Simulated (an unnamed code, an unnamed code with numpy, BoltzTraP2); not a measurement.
# Na3SeI (invented, antiperovskite type): band edges, effective masses and transport, part 2 of 2

Aim: where do the bands of Na3SeI (invented, antiperovskite type) have their extrema, how heavy are electrons and holes, and what Seebeck coefficient follows?

unnamed code; DFT LDA, scalar-relativistic, plane waves, PAW.

So far, gap on the ground-state mesh (eV): step 2 (a first look on a coarse mesh) 1.75; step 3 (relaxing the structure) 2.22; step 5 (tight relaxation) 2.23; step 9 (effective masses) 2.23.

### Step 10. Boltzmann transport at constant relaxation time

The bands are interpolated by star functions and summed on a fine mesh. With rigid bands and one relaxation time τ, the Seebeck coefficient is free of τ and the conductivities scale with it.

This step: DFT LDA, scalar-relativistic, plane waves, PAW (unnamed code with numpy post-processing).

Numbers from this step:

```
hole density-of-states mass at 300 K     : 4.93 m_e, all valleys
electron density-of-states mass at 300 K : 0.239 m_e, all valleys; rough where light
gap used                                 : 2.225 eV
```

Rigid bands, constant relaxation time; rows that the mesh does not resolve are left out; x, y and z agree. Transport, by row, the first 40 of 47 rows:

| T (K) | doping (cm^-3, + holes) | mu - E_VBM (eV) | S x (uV/K) | sigma/tau x (1/(Ω m s)) | kappa_e/tau x (W/(m K s)) | S² sigma/tau x (W/(m K² s)) | R_H, B along z (cm³/C) | Lorenz number (1e-8 V²/K²) | conductivity mass (m_e) | minority/majority carriers | mean S with tau ~ 1/DOS (uV/K) |
| --- | --- | --- | --- | --- | --- | --- | --- | --- | --- | --- | --- |
| 300 | -1.00e21 | 3.247 | -9.3 | 5.70e19 | 4.19e14 | 4.91e9 | -0.00614 | 2.45 | 0.494 | 7.90e-56 | 0.9 |
| 300 | -3.00e20 | 2.772 | -20 | 2.33e19 | 1.69e14 | 9.34e9 | -0.0207 | 2.41 | 0.362 | 2.50e-47 | -2.2 |
| 300 | -1.00e20 | 2.516 | -36.6 | 9.26e18 | 6.62e13 | 1.24e10 | -0.0625 | 2.38 | 0.304 | 1.50e-42 | -19.1 |
| 300 | -3.00e19 | 2.361 | -75 | 3.12e18 | 2.10e13 | 1.76e10 | -0.208 | 2.24 | 0.271 | 2.00e-39 | -47.7 |
| 300 | -1.00e19 | 2.285 | -133.7 | 1.10e18 | 6.75e12 | 1.97e10 | -0.624 | 2.05 | 0.256 | 1.10e-37 | -90.4 |
| 300 | -3.00e18 | 2.235 | -221 | 3.38e17 | 1.94e12 | 1.65e10 | -2.08 | 1.92 | 0.25 | 2.60e-36 | -172.6 |
| 300 | -1.00e18 | 2.2 | -310.3 | 1.13e17 | 6.35e11 | 1.09e10 | -6.25 | 1.87 | 0.249 | 3.00e-35 | -258.9 |
| 300 | -1.00e17 | 2.138 | -506.2 | 1.14e16 | 6.29e10 | 2.91e9 | -62.5 | 1.84 | 0.248 | 3.30e-33 | -453 |
| 300 | 1.00e17 | 0.2047 | 910.6 | 1.20e15 | 7.03e9 | 9.99e8 | 84.6 | 1.95 | 2.34 | 3.30e-33 | 848.6 |
| 300 | 1.00e18 | 0.1451 | 712.2 | 1.20e16 | 7.03e10 | 6.11e9 | 8.46 | 1.95 | 2.34 | 3.30e-35 | 650.3 |
| 300 | 3.00e18 | 0.1167 | 617.6 | 3.61e16 | 2.11e11 | 1.38e10 | 2.82 | 1.95 | 2.34 | 3.70e-36 | 555.7 |
| 300 | 1.00e19 | 0.0853 | 514.1 | 1.20e17 | 7.03e11 | 3.18e10 | 0.845 | 1.95 | 2.34 | 3.30e-37 | 452.3 |
| 300 | 3.00e19 | 0.0564 | 420.1 | 3.61e17 | 2.11e12 | 6.37e10 | 0.281 | 1.95 | 2.34 | 3.60e-38 | 358.7 |
| 300 | 1.00e20 | 0.0233 | 318.6 | 1.20e18 | 7.08e12 | 1.22e11 | 0.0836 | 1.97 | 2.35 | 3.00e-39 | 258.5 |
| 300 | 3.00e20 | -0.0106 | 230.1 | 3.57e18 | 2.15e13 | 1.89e11 | 0.0272 | 2.01 | 2.37 | 2.70e-40 | 172.5 |
| 300 | 1.00e21 | -0.0589 | 144.6 | 1.16e19 | 7.36e13 | 2.43e11 | 0.00759 | 2.11 | 2.43 | 1.20e-41 | 89.7 |
| 600 | -1.00e21 | 3.242 | -19.3 | 5.67e19 | 8.17e14 | 2.11e10 | -0.00614 | 2.4 | 0.497 | 5.70e-28 | 1.8 |
| 600 | -3.00e20 | 2.766 | -39.2 | 2.31e19 | 3.28e14 | 3.54e10 | -0.0208 | 2.37 | 0.366 | 1.90e-23 | -10.7 |
| 600 | -1.00e20 | 2.507 | -71.8 | 9.11e18 | 1.23e14 | 4.70e10 | -0.0626 | 2.24 | 0.309 | 8.50e-21 | -39.5 |
| 600 | -3.00e19 | 2.343 | -134.4 | 3.02e18 | 3.70e13 | 5.46e10 | -0.209 | 2.04 | 0.28 | 6.70e-19 | -92.9 |
| 600 | -1.00e19 | 2.251 | -212.3 | 1.05e18 | 1.21e13 | 4.72e10 | -0.627 | 1.92 | 0.269 | 1.20e-17 | -162.3 |
| 600 | -3.00e18 | 2.176 | -309.2 | 3.19e17 | 3.56e12 | 3.05e10 | -2.09 | 1.86 | 0.265 | 1.70e-16 | -255.8 |
| 600 | -1.00e18 | 2.115 | -401.9 | 1.07e17 | 1.18e12 | 1.73e10 | -6.27 | 1.84 | 0.264 | 1.70e-15 | -347.3 |
| 600 | -1.00e17 | 1.994 | -599.4 | 1.07e16 | 1.18e11 | 3.85e9 | -62.7 | 1.84 | 0.263 | 1.70e-13 | -544.3 |
| 600 | 1.00e17 | 0.4744 | 1011 | 1.05e15 | 1.04e10 | 1.08e9 | 69.7 | 1.65 | 2.67 | 1.70e-13 | 943.3 |
| 600 | 1.00e18 | 0.3553 | 812.4 | 1.05e16 | 1.04e11 | 6.95e9 | 6.97 | 1.65 | 2.67 | 1.70e-15 | 744.9 |
| 600 | 3.00e18 | 0.2985 | 717.7 | 3.16e16 | 3.13e11 | 1.63e10 | 2.32 | 1.65 | 2.68 | 1.90e-16 | 650.2 |
| 600 | 1.00e19 | 0.2361 | 614 | 1.05e17 | 1.04e12 | 3.97e10 | 0.696 | 1.65 | 2.68 | 1.70e-17 | 546.6 |
| 600 | 3.00e19 | 0.179 | 519.6 | 3.16e17 | 3.12e12 | 8.52e10 | 0.232 | 1.65 | 2.68 | 1.90e-18 | 452.2 |
| 600 | 1.00e20 | 0.1157 | 416.5 | 1.05e18 | 1.04e13 | 1.82e11 | 0.0691 | 1.65 | 2.69 | 1.70e-19 | 349.5 |
| 600 | 3.00e20 | 0.0559 | 323.8 | 3.12e18 | 3.09e13 | 3.27e11 | 0.0226 | 1.65 | 2.71 | 1.80e-20 | 257.6 |
| 600 | 1.00e21 | -0.016 | 226.4 | 1.01e19 | 1.00e14 | 5.18e11 | 0.00638 | 1.65 | 2.79 | 1.30e-21 | 162.7 |
| 900 | -3.00e20 | 2.756 | -58.3 | 2.28e19 | 4.69e14 | 7.73e10 | -0.0209 | 2.29 | 0.371 | 2.50e-15 | -19.5 |
| 900 | -1.00e20 | 2.49 | -103.8 | 8.88e18 | 1.70e14 | 9.56e10 | -0.0629 | 2.13 | 0.318 | 2.30e-13 | -60.7 |
| 900 | -3.00e19 | 2.313 | -179.6 | 2.90e18 | 5.10e13 | 9.35e10 | -0.21 | 1.96 | 0.292 | 7.70e-12 | -130.4 |
| 900 | -1.00e19 | 2.2 | -264.1 | 9.96e17 | 1.68e13 | 6.95e10 | -0.63 | 1.88 | 0.283 | 9.90e-11 | -210.6 |
| 900 | -3.00e18 | 2.096 | -364 | 3.02e17 | 5.02e12 | 4.00e10 | -2.1 | 1.85 | 0.28 | 1.30e-9 | -308.6 |
| 900 | -1.00e18 | 2.008 | -457.5 | 1.01e17 | 1.67e12 | 2.12e10 | -6.3 | 1.84 | 0.279 | 1.20e-8 | -401.5 |
| 900 | -1.00e17 | 1.828 | -655.4 | 1.01e16 | 1.67e11 | 4.35e9 | -63 | 1.83 | 0.278 | 1.20e-6 | -599.2 |
| 900 | 1.00e17 | 0.7699 | 1060 | 9.00e14 | 1.09e10 | 1.01e9 | 59.2 | 1.34 | 3.13 | 1.20e-6 | 1002 |

Mean of the diagonal. The Seebeck coefficient by p-type doping:

```
p-type doping (cm^-3)  300 K (μV/K)  600 K (μV/K)  900 K (μV/K)
               1.0e17           911          1011          1060
               1.0e18           712           812           861
               3.0e18           618           718           766
               1.0e19           514           614           663
               3.0e19           420           520           568
               1.0e20           319           416           465
               3.0e20           230           324           371
               1.0e21           145           226           269
```

The density of states has structure finer than the step of the table below, so its rows give means over 0.2 eV, whole bins alone (the curve runs from -1.5 to 3.72 eV). Peaks (eV: height): -1.22: 8.18, -0.50: 9.44, -0.30: 15.7, -0.20: 18.3.

Density of states against energy, zero at the valence-band maximum; means over each step:

```csv
energy (eV),density of states (states/eV/cell)
-1.4,4.62
-1.2,5.96
-1.0,2.99
-0.8,1.87
-0.6,6.00
-0.4,10.1
-0.2,10.5
0.0,1.32
0.2,0
0.4,0
0.6,0
0.8,0
1.0,0
1.2,0
1.4,0
1.6,0
1.8,0
2.0,0
2.2,0.00860
2.4,0.0587
2.6,0.106
2.8,0.160
3.0,0.214
3.2,0.291
3.4,0.390
3.6,0.537
```

Settings: bands on 10×10×10 points, 416 star functions (5 a point), sums on 70×70×70; no shift of the gap.

The thermal density-of-states mass of electrons, 0.24 mₑ, agrees with 0.24 mₑ from the curvature and the valley count.

### Step 11. The same bands in BoltzTraP2

BoltzTraP2 reads the same dense bands, as an independent check.

This step: DFT LDA, scalar-relativistic, plane waves, PAW; rigid bands, constant relaxation time (BoltzTraP2 26.3.1).

Started as:

```
$ btp2 -vv -n 4 interpolate -m 3 -e -0.11 -E 0.11 boltztrap.boltztrap
$ btp2 -vv -n 4 integrate interpolation.bt2 200:900:200
```

Wall time 2.7 s (4 threads of AMD EPYC 9R45, shared host); peak memory 0.76 GiB; 2.8 s of CPU time.

Resolved: 1.6 or more steps of the interpolation mesh to the thermal or Fermi wavevector, and some 400 points in the thermal shell; interpolated between the rows of .condtens and .halltens to the stated doping; x, y and z agree. Transport, by row, the first 40 of 48 rows:

| T (K) | doping (cm^-3, + holes) | mu - E_VBM (eV) | S x (uV/K) | sigma/tau x (1/(Ω m s)) | kappa_e/tau x (W/(m K s)) | R_H xyz, B along z (cm³/C) | resolved by the mesh |
| --- | --- | --- | --- | --- | --- | --- | --- |
| 200 | -1.00e21 | 3.242 | 13.8 | 6.78e19 | 2.86e14 | -0.00503 | no |
| 200 | -3.00e20 | 2.77 | 12.3 | 2.53e19 | 1.29e14 | -0.0193 | no |
| 200 | -1.00e20 | 2.521 | -28.7 | 1.10e19 | 4.07e13 | -0.0526 | no |
| 200 | -3.00e19 | 2.37 | -99.9 | 3.38e18 | 1.29e13 | -0.191 | no |
| 200 | -1.00e19 | 2.287 | -71.4 | 1.12e18 | 4.10e12 | -0.624 | no |
| 200 | -1.00e18 | 2.219 | -277.8 | 1.17e17 | 3.05e11 | -6.15 | no |
| 200 | 1.00e18 | 0.0849 | 656.4 | 1.24e16 | 4.63e10 | 8.81 | yes |
| 200 | 1.00e19 | 0.0449 | 458.6 | 1.24e17 | 4.66e11 | 0.881 | yes |
| 200 | 3.00e19 | 0.0252 | 364.9 | 3.72e17 | 1.40e12 | 0.294 | yes |
| 200 | 1.00e20 | 0.0019 | 264.6 | 1.24e18 | 4.74e12 | 0.0877 | yes |
| 200 | 3.00e20 | -0.024 | 178.3 | 3.71e18 | 1.47e13 | 0.0285 | no |
| 200 | 1.00e21 | -0.0662 | 101.6 | 1.18e19 | 5.31e13 | 0.00797 | yes |
| 400 | -1.00e21 | 3.243 | -1.6 | 6.20e19 | 5.09e14 | -0.00558 | no |
| 400 | -3.00e20 | 2.77 | -16.9 | 2.48e19 | 2.09e14 | -0.0195 | no |
| 400 | -1.00e20 | 2.515 | -53.2 | 9.54e18 | 7.99e13 | -0.0602 | no |
| 400 | -3.00e19 | 2.357 | -103.6 | 3.14e18 | 2.43e13 | -0.205 | no |
| 400 | -1.00e19 | 2.274 | -159.5 | 1.04e18 | 9.11e12 | -0.653 | no |
| 400 | -1.00e18 | 2.173 | -343.8 | 1.10e17 | 7.91e11 | -6.31 | no |
| 400 | 1.00e18 | 0.2113 | 754.5 | 1.17e16 | 8.74e10 | 7.9 | yes |
| 400 | 1.00e19 | 0.1318 | 556.4 | 1.17e17 | 8.78e11 | 0.789 | yes |
| 400 | 3.00e19 | 0.0934 | 462.1 | 3.50e17 | 2.64e12 | 0.263 | yes |
| 400 | 1.00e20 | 0.0504 | 359.8 | 1.16e18 | 8.81e12 | 0.0783 | yes |
| 400 | 3.00e20 | 0.0082 | 269 | 3.46e18 | 2.65e13 | 0.0256 | yes |
| 400 | 1.00e21 | -0.0472 | 178.1 | 1.12e19 | 8.81e13 | 0.00721 | yes |
| 600 | -1.00e21 | 3.241 | -14.8 | 5.86e19 | 7.76e14 | -0.00592 | yes |
| 600 | -3.00e20 | 2.766 | -35.4 | 2.36e19 | 3.20e14 | -0.0204 | no |
| 600 | -1.00e20 | 2.507 | -73.1 | 9.14e18 | 1.20e14 | -0.0624 | no |
| 600 | -3.00e19 | 2.343 | -135.2 | 3.00e18 | 3.62e13 | -0.21 | no |
| 600 | -1.00e19 | 2.25 | -211.5 | 1.02e18 | 1.22e13 | -0.641 | no |
| 600 | -1.00e18 | 2.113 | -399.5 | 1.05e17 | 1.19e12 | -6.38 | no |
| 600 | 1.00e18 | 0.3556 | 812 | 1.06e16 | 1.04e11 | 7 | yes |
| 600 | 1.00e19 | 0.2364 | 613.7 | 1.06e17 | 1.04e12 | 0.699 | yes |
| 600 | 3.00e19 | 0.1793 | 519.3 | 3.16e17 | 3.13e12 | 0.233 | yes |
| 600 | 1.00e20 | 0.116 | 416.2 | 1.05e18 | 1.04e13 | 0.0694 | yes |
| 600 | 3.00e20 | 0.0562 | 323.5 | 3.12e18 | 3.10e13 | 0.0227 | yes |
| 600 | 1.00e21 | -0.0157 | 226.1 | 1.01e19 | 1.01e14 | 0.00642 | yes |
| 800 | -1.00e21 | 3.236 | -24.1 | 5.70e19 | 1.05e15 | -0.00608 | yes |
| 800 | -3.00e20 | 2.76 | -50.8 | 2.31e19 | 4.22e14 | -0.0207 | no |
| 800 | -1.00e20 | 2.497 | -94.1 | 8.94e18 | 1.55e14 | -0.0629 | no |
| 800 | -3.00e19 | 2.324 | -166 | 2.92e18 | 4.63e13 | -0.211 | no |

Where its mesh resolves the carriers it lies within 5 µV/K of the own sums, in the mean over directions.

### Step 12. What came out

```yaml
gap: 2.225 eV, direct
valence_band_maximum: Γ
conduction_band_minimum: Γ
electron_masses_m: 0.238, 0.238, 0.238
hole_masses_along_100_from_the_top_branch_down_m: 1.92, 1.92, 0.333
hole_masses_along_111_from_the_top_branch_down_m: 3.26, 3.26, 0.291
seebeck_coefficient_at_300_k_n_type_1e19_cm_minus3_x_y_z: -134, -134, -134 µV/K
seebeck_coefficient_at_300_k_p_type_1e19_cm_minus3_x_y_z: 514, 514, 514 µV/K
```

In words: Na3SeI (invented, antiperovskite type) has a direct gap of 2.23 eV at this level, from Γ to Γ, with conductivity masses of 0.24 mₑ (from the curvature) for electrons and 2.3 mₑ (thermal average) for holes. The conduction valley is nearly isotropic. The valence top is 3-fold degenerate, so holes have several branches whose masses depend on direction. Spin–orbit coupling, left out here, would split a branch off, which lowers the hole density of states and the p-type Seebeck coefficient. At 1e20 cm⁻³ and 300 K the power factor over τ is larger for holes, by a factor of 9.8; equal relaxation times are assumed, which favours heavy bands. BoltzTraP2 and the finer own interpolation differ by 0 µV/K in the median over 7 shared points, 4 at most. Between 1e17 and 1e18 cm⁻³ the Seebeck coefficient of holes falls by 198 µV/K, the (k/e) ln 10 = 198 µV/K a decade of a non-degenerate gas. Semilocal functionals usually give gaps that are too small, and light masses that are too light along with them. Spin–orbit coupling is left out, which can shift and split bands of the heavier elements. The structure was built on a prototype and is not known to exist; its stability against other structures was not tested. A zone-centre mode is imaginary: this structure is unstable and would distort.

[Launcher and loader lines and one remark on files are left out of these logs.]

[Logs are printed without paths, hosts, clocks, repeated set-up lines and the standing remarks that a program may print on its own settings, such as how far it seeks lower states.]

[Hosts, paths, dates, database ids (printed as entryN), source tags and the programs' standing remarks are cut or masked in the printed files.]
